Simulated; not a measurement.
Entries from a set of simulations; values are calculated unless marked as measured.

```xyz
5
Lattice="4.672 0.000 0.000 0.000 4.672 0.000 0.000 0.000 4.672" Properties=species:S:1:pos:R:3 pbc="T T T" subject="Mg3RuS, from a guessed structure to a relaxed one" method="DFT, PBE, plane-wave PAW, default files, scalar-relativistic, no spin, cell and ions relaxed at zero pressure (and 1 further level or step)" program="unnamed code" settings_of_one_run="cutoff 420 eV, 6×6×6 k-mesh, Fermi-Dirac occupations, smearing width 0.05 eV" cost="2 runs, 7.8 s in all on 4 threads of Arm Neoverse V2, shared host (the runs of this entry)" notes="Bands cross the Fermi level, so it is a metal or semimetal at this level. Semilocal functionals can close a small real gap, so this isn’t settled for compounds with anions. The runs have no spin, and magnetism wasn’t tested." space_group_relaxed="Pm-3m" conventional_cell="a = 4.672, b = 4.672, c = 4.672 Å; α = 90.0°, β = 90.0°, γ = 90.0°" volume_per_atom="20.40 Å³ (guess 16.81)"
Ru    0.000    0.000    0.000
S     2.336    2.336    2.336
Mg    2.336    2.336    0.000
Mg    2.336    0.000    2.336
Mg    0.000    2.336    2.336
```

[Logs are printed without paths, hosts, clocks, repeated set-up lines and the standing remarks that a program may print on its own settings, such as how far it seeks lower states.]

[Hosts, paths, dates, database ids (printed as entryN), source tags and the programs' standing remarks are cut or masked in the printed files.]
